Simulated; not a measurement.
# How fast states decay through K2Na2SeO

Aim: relax a made-up compound, K2Na2SeO, and see how good a tunnel barrier it would be. It is built by putting Se for part of the O in the KNaO structure of space group P4/nmm, with the volume rescaled by atomic radii. The parent structure comes from the Materials Project.

Program: an electronic-structure code. Level of theory: PBE DFT, plane waves, PAW files, in the first sound run; inputs show where later runs differ. Results are calculated unless marked as measured.

The structure was built from a prototype and need not be the compound's stable phase.

## 1. The structure

Symmetry: P4mm, No. 99, tetragonal system. Conventional cell: a = 4.071 Å, b = 4.071 Å, c = 6.341 Å, α = 90.00°, β = 90.00°, γ = 90.00°. Nearest to K lie 1 O at 2.72 Å and 4 Se at 3.05 Å and 4 Na at 3.08 Å. K has 1 Se at 2.72 Å and 4 O at 3.05 Å and 4 Na at 3.08 Å nearest. Nearest to Na lie 2 Se at 2.42 Å and 2 O at 2.42 Å. Nearest to Se lie 4 Na at 2.42 Å and 5 K at 2.72 to 3.05 Å. Nearest to O lie 4 Na at 2.42 Å and 5 K at 2.72 to 3.05 Å. It derives from KNaO. Se for part of the O in the KNaO structure of space group P4/nmm. Farther neighbours and most contacts between anions are not listed.

## 2. Cell and atoms at rest

The substituted atoms don't fit the parent's cell, so cell and atoms relax together. A small smearing keeps the run stable in case the gap closes on the way.

input.yaml reads:

```yaml
crystal:
  lattice:
    - [4.0709790527, 0.0, 0.0]
    - [0.0, 4.0709790527, 0.0]
    - [0.0, 0.0, 6.3407447675]
  atoms:
    - { symbol: K, position: [0.5, 0.0, 0.36490412] }
    - { symbol: K, position: [0.0, 0.5, 0.63509588] }
    - { symbol: Na, position: [0.5, 0.5, 0.0] }
    - { symbol: Na, position: [0.0, 0.0, 0.0] }
    - { symbol: Se, position: [0.0, 0.5, 0.20545507] }
    - { symbol: O, position: [0.5, 0.0, 0.79454493] }
kpoints:
  mp_grid: { grid: [6, 6, 4] }
scf:
  occupations: { method: gaussian, width: 0.03 }
hamiltonian:
  xc: pbe
output:
  forces: true
  stress: true
relax:
  f_tol: 0.02
  max_steps: 60
  cell: {}
```

Started as:

```console
> dft run input.yaml --threads 2 --pin off --max-ram 4096MiB --backend cpu --events-out ev --progress --plain --runs-dir out
```

Numbers of over 12 decimals in the logs are rounded to 6 here.

The program printed:

```text
Engine: dft, aarch64-unknown-linux-gnu
Pseudopotentials: kind: paw
Pseudopotential: K, paw, valence charge 9, recommended cutoff 420 eV (normal), K.paw
Pseudopotential: Na, paw, valence charge 9, recommended cutoff 420 eV (normal), Na.paw
Pseudopotential: Se, paw, valence charge 16, recommended cutoff 420 eV (normal), Se.paw
Pseudopotential: O, paw, valence charge 6, recommended cutoff 420 eV (normal), O.paw
Functional definition: PBE
  parameter kappa = 0.804
  parameter beta = 0.066725
  exchange = pbe_x(kappa = kappa, mu = beta*pi^2/3)
  correlation = pbe_c(beta = beta)
Crystal: 6 atoms, lattice volume = 105.084 Å³
Basis set: ecut = 420 eV, 2053 PW (Γ), exchange–correlation on 60×60×90 points (8 copies of the dense FFT grid, shifted against one another)
Bands: 35, of which v1, the nominal top of the filled ones, is band 29 counted from 1 (28 counted from 0)
Symmetry: 8 space group operations
Space group: P4mm (ITA 99), of the structure as read, at distance tolerance 4.7e-5 Å
k-points: 30 of 144 (time reversal used)
Non-local potential: K, projectors of the file, l = 0: 3, l = 1: 2, l = 2: 2
Non-local potential: Na, projectors of the file, l = 0: 3, l = 1: 2, l = 2: 1
Non-local potential: Se, projectors of the file, l = 0: 2, l = 1: 2, l = 2: 3, l = 3: 1
Non-local potential: O, projectors of the file, l = 0: 2, l = 1: 2, l = 2: 1
PAW form: soft (Blöchl's): semilocal exchange-correlation on the pseudo side does not see the compensation charge
PAW one-centre angular grid: K, 110 points (default); XC on 64 Gauss nodes
PAW one-centre angular grid: Na, 110 points (default); XC on 64 Gauss nodes
PAW one-centre angular grid: Se, 590 points (default); XC on 64 Gauss nodes
PAW one-centre angular grid: O, 110 points (default); XC on 64 Gauss nodes
Initial density: superposition of atomic densities (neutral atoms: chi_scale 0, normalization atom), corrected by the library's trained network
Initial wavefunctions: pseudopotential atomic-orbital guess
Functional: x = pbe(κ = 0.804, μ = 0.219515), c = pbe(β = 0.066725)
SCF iter   1: F=—  HF=-12086.334959 eV  |F-HF|=—  |Δ(HF+E_count)|=         —  Δρ=2.08e-3  dr2=1.12e-2  ethr=1.77e-3  ⟨swp⟩=8.6  Hψ=4421  notcnv=0
preconditioner: auto → Resta (q_TF=auto, 2.471 Å⁻¹)  ε∞=2.6  [insulator: Δε(μ)=2.747 eV  Ē_g=17.984 eV  σ=0.030 eV  W_gap=1.00  n_scr=28 (ndim 8)  ℏωp=22.9 eV  f_vac=0.038  D(μ)=0.00/eV (n_scr^D=0)  ε∞_Penn≈2.6]
SCF iter   2: F=—  HF=-12086.330739 eV  |F-HF|=—  |Δ(HF+E_count)|=   4.22e-3  Δρ=1.64e-3  dr2=3.65e-3  ethr=1.92e-5  ⟨swp⟩=2.0  Hψ=1839  notcnv=0  defer=49
SCF iter   3: F=—  HF=-12086.329961 eV  |F-HF|=—  |Δ(HF+E_count)|=   7.78e-4  Δρ=7.07e-4  dr2=1.39e-3  ethr=6.30e-6  ⟨swp⟩=2.0  Hψ=1449  notcnv=0  defer=49
SCF iter   4: F=—  HF=-12086.329583 eV  |F-HF|=—  |Δ(HF+E_count)|=   3.77e-4  Δρ=2.80e-4  dr2=7.67e-5  ethr=2.40e-6  ⟨swp⟩=2.1  Hψ=1434  notcnv=0  defer=49
SCF iter   5: F=—  HF=-12086.329446 eV  |F-HF|=—  |Δ(HF+E_count)|=   1.37e-4  Δρ=1.01e-4  dr2=1.10e-5  ethr=1.32e-7  ⟨swp⟩=2.4  Hψ=1804  notcnv=0  defer=49
SCF iter   6: F=—  HF=-12086.329448 eV  |F-HF|=—  |Δ(HF+E_count)|=   1.76e-6  Δρ=2.89e-5  dr2=9.13e-7  ethr=1.89e-8  ⟨swp⟩=2.0  Hψ=1380  notcnv=0  defer=49
SCF iter   7: F=-12086.329449 eV  HF=-12086.329449 eV  |F-HF|=1.55e-8  |Δ(HF+E_count)|=   3.25e-7  Δρ=7.66e-6  dr2=7.64e-8  ethr=1.72e-10  ⟨swp⟩=2.6  Hψ=4023  notcnv=0
SCF 1 converged in 7 iterations: F = -12086.329449 eV  dr2 = 7.64e-8
  greatest PAW one-centre occupation: 1.000 electrons in one spin orbital (limit 2), on the Se atom at site 4 (counted from 0), in its partial waves of l = 2
relax step   1: F+E_penalty+E_count = -12086.32944852 eV  Δ(F+E_penalty+E_count) = +0.000e0 eV  max|allowed force component| = 2.405e0 eV/Å  Δτ_max = 0.0000 Å  P = +17.994 GPa  Ω = 105.084 Å³  (7 SCF iters, dr2 threshold 1.00e-7 eV, accepted)
Crystal: 6 atoms, lattice volume = 120.869 Å³
Basis set: ecut = 420 eV, 2327 PW (Γ), exchange–correlation on 60×60×90 points (8 copies of the dense FFT grid, shifted against one another)
Initial density: handed on by an earlier stage of this run
Initial wavefunctions: those handed on with the density
iter 1 solved again at ethr=7.12e-4 eV; its pass at ethr=3.10e-3 eV (dr2=4.13e-1 eV) is discarded
SCF iter   1: F=—  HF=-12088.115181 eV  |F-HF|=—  |Δ(HF+E_count)|=         —  Δρ=1.69e-2  dr2=4.10e-1  ethr=7.12e-4  ⟨swp⟩=1.0  Hψ=6674  notcnv=0
preconditioner: auto → Resta (q_TF=auto, 2.414 Å⁻¹)  ε∞=2.8  [insulator: Δε(μ)=2.254 eV  Ē_g=13.389 eV  σ=0.030 eV  W_gap=1.00  n_scr=36 (ndim 8)  ℏωp=17.9 eV  f_vac=0.074  D(μ)=0.00/eV (n_scr^D=0)  ε∞_Penn≈2.8]
SCF iter   2: F=—  HF=-12088.020471 eV  |F-HF|=—  |Δ(HF+E_count)|=   9.47e-2  Δρ=9.57e-3  dr2=8.96e-2  ethr=7.07e-4  ⟨swp⟩=2.7  Hψ=1672  notcnv=0
SCF iter   3: F=—  HF=-12088.004045 eV  |F-HF|=—  |Δ(HF+E_count)|=   1.64e-2  Δρ=5.19e-3  dr2=3.73e-2  ethr=1.55e-4  ⟨swp⟩=2.0  Hψ=2209  notcnv=0  defer=55
SCF iter   4: F=—  HF=-12087.996819 eV  |F-HF|=—  |Δ(HF+E_count)|=   7.23e-3  Δρ=1.13e-3  dr2=1.26e-3  ethr=6.43e-5  ⟨swp⟩=2.2  Hψ=1423  notcnv=0  defer=55
SCF iter   5: F=—  HF=-12087.997027 eV  |F-HF|=—  |Δ(HF+E_count)|=   2.08e-4  Δρ=2.99e-4  dr2=8.64e-5  ethr=2.18e-6  ⟨swp⟩=2.0  Hψ=1892  notcnv=0  defer=55
SCF iter   6: F=—  HF=-12087.996988 eV  |F-HF|=—  |Δ(HF+E_count)|=   3.92e-5  Δρ=1.30e-4  dr2=2.32e-5  ethr=1.49e-7  ⟨swp⟩=2.0  Hψ=1888  notcnv=0  defer=55
SCF iter   7: F=—  HF=-12087.997012 eV  |F-HF|=—  |Δ(HF+E_count)|=   2.45e-5  Δρ=3.34e-5  dr2=1.92e-6  ethr=4.00e-8  ⟨swp⟩=2.0  Hψ=1513  notcnv=0  defer=55
SCF iter   8: F=-12087.997015 eV  HF=-12087.997015 eV  |F-HF|=1.71e-7  |Δ(HF+E_count)|=   2.55e-6  Δρ=8.81e-6  dr2=1.28e-7  ethr=1.03e-9  ⟨swp⟩=5.0  Hψ=4187  notcnv=0
SCF 2 converged in 8 iterations: F = -12087.997015 eV  dr2 = 1.28e-7
relax step   2: F+E_penalty+E_count = -12087.99701494 eV  Δ(F+E_penalty+E_count) = -1.668e0 eV  max|allowed force component| = 1.669e0 eV/Å  Δτ_max = 0.1951 Å  P = +6.302 GPa  Ω = 120.869 Å³  energy of the carried Pulay correction = -1.113e-2 eV  (8 SCF iters, dr2 threshold 6.00e-7 eV, accepted)
Crystal: 6 atoms, lattice volume = 129.814 Å³
Basis set: ecut = 420 eV, 2535 PW (Γ), exchange–correlation on 60×60×90 points (8 copies of the dense FFT grid, shifted against one another)
iter 1 solved again at ethr=1.01e-4 eV; its pass at ethr=3.10e-3 eV (dr2=5.85e-2 eV) is discarded
SCF iter   1: F=—  HF=-12088.400576 eV  |F-HF|=—  |Δ(HF+E_count)|=         —  Δρ=8.33e-3  dr2=6.10e-2  ethr=1.01e-4  ⟨swp⟩=2.1  Hψ=6655  notcnv=0
preconditioner: auto → Resta (q_TF=auto, 2.385 Å⁻¹)  ε∞=2.7  [insulator: Δε(μ)=2.067 eV  Ē_g=13.132 eV  σ=0.030 eV  W_gap=1.00  n_scr=36 (ndim 8)  ℏωp=17.2 eV  f_vac=0.074  D(μ)=0.00/eV (n_scr^D=0)  ε∞_Penn≈2.7]
SCF iter   2: F=—  HF=-12088.384519 eV  |F-HF|=—  |Δ(HF+E_count)|=   1.61e-2  Δρ=4.39e-3  dr2=1.60e-2  ethr=1.01e-4  ⟨swp⟩=3.3  Hψ=1665  notcnv=0
SCF iter   3: F=—  HF=-12088.382750 eV  |F-HF|=—  |Δ(HF+E_count)|=   1.77e-3  Δρ=2.36e-3  dr2=6.79e-3  ethr=2.76e-5  ⟨swp⟩=2.9  Hψ=2014  notcnv=0
SCF iter   4: F=—  HF=-12088.381961 eV  |F-HF|=—  |Δ(HF+E_count)|=   7.89e-4  Δρ=5.25e-4  dr2=3.12e-4  ethr=1.17e-5  ⟨swp⟩=2.0  Hψ=1642  notcnv=0
SCF iter   5: F=—  HF=-12088.382053 eV  |F-HF|=—  |Δ(HF+E_count)|=   9.13e-5  Δρ=1.45e-4  dr2=2.66e-5  ethr=5.39e-7  ⟨swp⟩=2.0  Hψ=2003  notcnv=0
SCF iter   6: F=—  HF=-12088.382046 eV  |F-HF|=—  |Δ(HF+E_count)|=   6.49e-6  Δρ=6.35e-5  dr2=6.83e-6  ethr=4.58e-8  ⟨swp⟩=2.0  Hψ=1834  notcnv=0
SCF iter   7: F=—  HF=-12088.382054 eV  |F-HF|=—  |Δ(HF+E_count)|=   7.51e-6  Δρ=2.61e-5  dr2=1.00e-6  ethr=1.18e-8  ⟨swp⟩=2.0  Hψ=1832  notcnv=0
SCF iter   8: F=-12088.382054 eV  HF=-12088.382054 eV  |F-HF|=8.72e-8  |Δ(HF+E_count)|=   4.73e-7  Δρ=6.71e-6  dr2=9.27e-8  ethr=1.03e-9  ⟨swp⟩=4.0  Hψ=3780  notcnv=0
SCF 3 converged in 8 iterations: F = -12088.382054 eV  dr2 = 9.27e-8
relax step   3: F+E_penalty+E_count = -12088.38205417 eV  Δ(F+E_penalty+E_count) = -3.850e-1 eV  max|allowed force component| = 4.931e-1 eV/Å  Δτ_max = 0.0902 Å  P = +2.108 GPa  Ω = 129.814 Å³  energy of the carried Pulay correction = -1.678e-2 eV  (8 SCF iters, dr2 threshold 6.00e-7 eV, accepted)
[... from here on, the SCF cycles and remarks between the steps are left out ...]
relax step   4: F+E_penalty+E_count = -12088.43541884 eV  Δ(F+E_penalty+E_count) = -5.336e-2 eV  max|allowed force component| = 2.767e-1 eV/Å  Δτ_max = 0.0642 Å  P = +0.044 GPa  Ω = 137.038 Å³  energy of the carried Pulay correction = -2.104e-2 eV  (7 SCF iters, dr2 threshold 6.00e-7 eV, accepted)
relax step   5: F+E_penalty+E_count = -12088.44896233 eV  Δ(F+E_penalty+E_count) = -1.354e-2 eV  max|allowed force component| = 4.359e-2 eV/Å  Δτ_max = 0.0494 Å  P = -0.055 GPa  Ω = 136.588 Å³  energy of the carried Pulay correction = -2.079e-2 eV  (7 SCF iters, dr2 threshold 6.00e-7 eV, accepted)
relax step   6: F+E_penalty+E_count = -12088.45001074 eV  Δ(F+E_penalty+E_count) = -1.048e-3 eV  max|allowed force component| = 1.386e-2 eV/Å  Δτ_max = 0.0193 Å  P = +0.004 GPa  Ω = 136.212 Å³  energy of the carried Pulay correction = -2.057e-2 eV  (6 SCF iters, dr2 threshold 1.19e-7 eV, accepted)
relax step   7: F+E_penalty+E_count = -12088.53546629 eV  Δ(F+E_penalty+E_count) = -8.546e-2 eV  max|allowed force component| = 1.344e-2 eV/Å  Δτ_max = 0.0000 Å  P = +0.836 GPa  Ω = 136.212 Å³  stress off target by 1.03e0 GPa  SCF on the basis re-selected at this cell (its energy is not comparable with the rows above)  (9 SCF iters)
relax step   8: F+E_penalty+E_count = -12088.54371476 eV  Δ(F+E_penalty+E_count) = -8.248e-3 eV  max|allowed force component| = 2.183e-2 eV/Å  Δτ_max = 0.0143 Å  P = +0.293 GPa  Ω = 138.933 Å³  energy of the carried Pulay correction = -1.731e-3 eV  (6 SCF iters, dr2 threshold 6.00e-7 eV, accepted)
relax step   9: F+E_penalty+E_count = -12088.54406456 eV  Δ(F+E_penalty+E_count) = -3.498e-4 eV  max|allowed force component| = 1.318e-2 eV/Å  Δτ_max = 0.0120 Å  P = -0.023 GPa  Ω = 140.560 Å³  energy of the carried Pulay correction = -2.898e-3 eV  (6 SCF iters, dr2 threshold 2.71e-7 eV, accepted)
relax step  10: F+E_penalty+E_count = -12088.54415590 eV  Δ(F+E_penalty+E_count) = -9.134e-5 eV  max|allowed force component| = 1.240e-2 eV/Å  Δτ_max = 0.0063 Å  P = -0.001 GPa  Ω = 140.503 Å³  energy of the carried Pulay correction = -2.853e-3 eV  (7 SCF iters, dr2 threshold 7.69e-9 eV, accepted)
iter 1 solved again at ethr=3.09e-7 eV; its pass at ethr=3.10e-3 eV (dr2=1.79e-4 eV) is discarded
SCF iter   1: F=—  HF=-12088.539747 eV  |F-HF|=—  |Δ(HF+E_count)|=         —  Δρ=4.12e-4  dr2=2.10e-5  ethr=3.09e-7  ⟨swp⟩=2.7  Hψ=6777  notcnv=0
preconditioner: auto → Resta (q_TF=auto, 2.354 Å⁻¹)  ε∞=2.7  [insulator: Δε(μ)=1.690 eV  Ē_g=12.845 eV  σ=0.030 eV  W_gap=1.00  n_scr=36 (ndim 8)  ℏωp=16.6 eV  f_vac=0.072  D(μ)=0.00/eV (n_scr^D=0)  ε∞_Penn≈2.7]
SCF iter   2: F=—  HF=-12088.545204 eV  |F-HF|=—  |Δ(HF+E_count)|=   5.46e-3  Δρ=2.36e-4  dr2=2.66e-5  ethr=3.62e-8  ⟨swp⟩=2.0  Hψ=1537  notcnv=0
SCF iter   3: F=—  HF=-12088.546110 eV  |F-HF|=—  |Δ(HF+E_count)|=   9.06e-4  Δρ=1.46e-4  dr2=1.23e-6  ethr=3.62e-8  ⟨swp⟩=2.0  Hψ=1469  notcnv=0
SCF iter   4: F=—  HF=-12088.547038 eV  |F-HF|=—  |Δ(HF+E_count)|=   9.28e-4  Δρ=2.77e-5  dr2=9.39e-8  ethr=2.13e-9  ⟨swp⟩=2.0  Hψ=1470  notcnv=0
SCF iter   5: F=—  HF=-12088.547071 eV  |F-HF|=—  |Δ(HF+E_count)|=   3.23e-5  Δρ=2.92e-6  dr2=1.11e-8  ethr=1.62e-10  ⟨swp⟩=2.0  Hψ=1860  notcnv=0
SCF iter   6: F=—  HF=-12088.547071 eV  |F-HF|=—  |Δ(HF+E_count)|=   1.45e-7  Δρ=1.24e-6  dr2=3.57e-9  ethr=1.92e-11  ⟨swp⟩=2.0  Hψ=1860  notcnv=0
SCF iter   7: F=—  HF=-12088.547071 eV  |F-HF|=—  |Δ(HF+E_count)|=   1.07e-8  Δρ=7.95e-7  dr2=1.46e-9  ethr=6.15e-12  ⟨swp⟩=2.0  Hψ=1430  notcnv=0
SCF iter   8: F=—  HF=-12088.547071 eV  |F-HF|=—  |Δ(HF+E_count)|=   1.14e-9  Δρ=3.15e-7  dr2=2.47e-10  ethr=2.51e-12  ⟨swp⟩=2.0  Hψ=1248  notcnv=0
SCF iter   9: F=-12088.547071 eV  HF=-12088.547071 eV  |F-HF|=7.28e-12  |Δ(HF+E_count)|=  4.73e-11  Δρ=8.63e-8  dr2=1.78e-11  ethr=1.00e-12  ⟨swp⟩=4.0  Hψ=3234  notcnv=0
SCF 11 converged in 9 iterations: F = -12088.547071 eV  dr2 = 1.78e-11
relax step  11: F+E_penalty+E_count = -12088.54707071 eV  Δ(F+E_penalty+E_count) = -2.915e-3 eV  max|allowed force component| = 1.245e-2 eV/Å  Δτ_max = 0.0000 Å  P = +0.003 GPa  Ω = 140.503 Å³  stress off target by 3.49e-2 GPa  SCF on the basis re-selected at this cell (its energy is not comparable with the rows above)  (9 SCF iters)
basis re-selected at this cell: Δ(F+E_penalty+E_count) = -2.915e-3 eV, ΔP = +0.004 GPa vs the last step (what re-selecting the basis moved, of the pressure what is left beyond the Pulay correction that the steps carried, after the strain that the cell walked since its last selection, with what the two solves' SCF thresholds leave and, on support functions, any second-order correction that the steps lacked; it is no m [...]
SCF converged after 9 iterations
Free energy (F): -12088.547071 eV
Harris-Foulkes:  -12088.547071 eV  (|F-HF|=7.28e-12)
Internal energy: -12088.547071 eV  (E = F + TS)
E sigma→0 (E₀):  -12088.547071 eV
Fermi energy:    5.036246 eV
--- Per-component energies (eV) ---
  E_band       = -1022.809754
  E_kinetic    = 1043.500746
  E_local      = -6908.040258  (includes V_loc(G=0)·N_el)
  E_nonlocal   = -292.415075
  E_hartree    = 2855.898624
  E_xc         = -528.991479
  E_vxc        = -625.791138  (∫ρ·V_xc dr)
  E_paw        = -4157.864371  (= ΣΔE_a)
  E_vpaw       = 48.136860  (= ΣTr[D̂ρ^β])
  E_aug_tail   = 0.001689  (compensation charges beyond the density's cutoff)
  E_ewald      = -4100.636947
  E_smearing   = -0.000000  (= −TS)
  E_closure    = 0.000000  (closes the sum)
  Σ components = -12088.547071   (vs F -12088.547071, Δ=0.00e0)
--- Forces (eV/Å), atoms counted from 1 ---
  atom   1  K      0.00000000     0.00000000     0.00252408
  atom   2  K     -0.00000000     0.00000000     0.01245390
  atom   3  Na     0.00000000     0.00000000    -0.00382615
  atom   4  Na     0.00000000    -0.00000000    -0.00382615
  atom   5  Se     0.00000000     0.00000000    -0.00949572
  atom   6  O     -0.00000000    -0.00000000     0.00217015
  max |Σ_I F_I| component: 1.08e-7 eV/Å
--- Stress (GPa, compression-positive) ---
       -0.013215       0.000000      -0.000000
        0.000000      -0.013215       0.000000
       -0.000000       0.000000       0.034868
  P = ⅓ Tr σ = 0.0028 GPa (0.028 kbar)
--- Relaxed structure (9 steps of the walk, 9 accepted, 2 SCFs on fresh bases) ---
  F+E_penalty+E_count = -12088.54707071 eV   max|allowed force component| = 1.245e-2 eV/Å   (the final SCF, on the basis selected at the relaxed cell)
  cell:  # Å, volume = 140.5030 Å³
    - [4.426555, 0, 0]
    - [0, 4.426555, 0.0]
    - [0, 0.0, 7.170569]
  atoms:
    - { symbol: K, position: [0.5, 0, 0.388673] }
    - { symbol: K, position: [0, 0.5, 0.657554] }
    - { symbol: Na, position: [0.5, 0.5, -0.031835] }
    - { symbol: Na, position: [0, 0, -0.031835] }
    - { symbol: Se, position: [0, 0.5, 0.221902] }
    - { symbol: O, position: [0.5, 0, 0.795542] }
```

Wall time 63 s (2 threads of Arm Neoverse V2, shared host); peak memory 0.43 GiB.

Relaxation path:

| step | energy less that of the first step (eV) | largest force component (eV/Å) | pressure (GPa) | volume (Å³) |
| --- | --- | --- | --- | --- |
| 1 | 0.0000 | 2.4049 | 17.99 | 105.08 |
| 2 | -1.6676 | 1.6686 | 6.30 | 120.87 |
| 3 | -2.0526 | 0.4931 | 2.11 | 129.81 |
| 4 | -2.1060 | 0.2767 | 0.04 | 137.04 |
| 5 | -2.1195 | 0.0436 | -0.06 | 136.59 |
| 6 | -2.1206 | 0.0139 | 0.00 | 136.21 |
| 7* | -2.2060 | 0.0134 | 0.84 | 136.21 |
| 8 | -2.2143 | 0.0218 | 0.29 | 138.93 |
| 9 | -2.2146 | 0.0132 | -0.02 | 140.56 |
| 10 | -2.2147 | 0.0124 | 0.00 | 140.50 |
| 11* | -2.2176 | 0.0125 | 0.00 | 140.50 |

Relaxation steps marked * repeat the geometry before them on a plane-wave basis chosen anew for their cell, so energy and pressure can jump there.

The run keeps the 8 symmetry operations that it works with, so distortions that break them were not tested.

| cell as run | before | after | change |
| --- | --- | --- | --- |
| a (Å) | 4.071 | 4.427 | +8.7 % |
| b (Å) | 4.071 | 4.427 | +8.7 % |
| c (Å) | 6.341 | 7.171 | +13.1 % |
| volume (Å³/atom) | 17.51 | 23.42 | +33.7 % |

The atoms that moved most (Å, as changes of fractional coordinates times the final cell):

| atom | dx | dy | dz | length |
| --- | --- | --- | --- | --- |
| Na4 | 0.000 | 0.000 | -0.228 | 0.228 |
| Na3 | 0.000 | 0.000 | -0.228 | 0.228 |
| K1 | 0.000 | 0.000 | 0.170 | 0.170 |
| K2 | 0.000 | 0.000 | 0.161 | 0.161 |
| Se5 | 0.000 | 0.000 | 0.118 | 0.118 |
| O6 | 0.000 | 0.000 | 0.007 | 0.007 |

This step gave:

```
free energy  : -12088.5471 eV
Fermi energy : 5.036 eV
pressure     : 0.002812 GPa
```

The largest force component on a free atom ends at 0.012 eV/Å.

[end of part 1 of 4]

[Logs are printed without paths, hosts, clocks, repeated set-up lines and the standing remarks that a program may print on its own settings, such as how far it seeks lower states.]

[Hosts, paths, dates, database ids (printed as entryN), source tags and the programs' standing remarks are cut or masked in the printed files.]
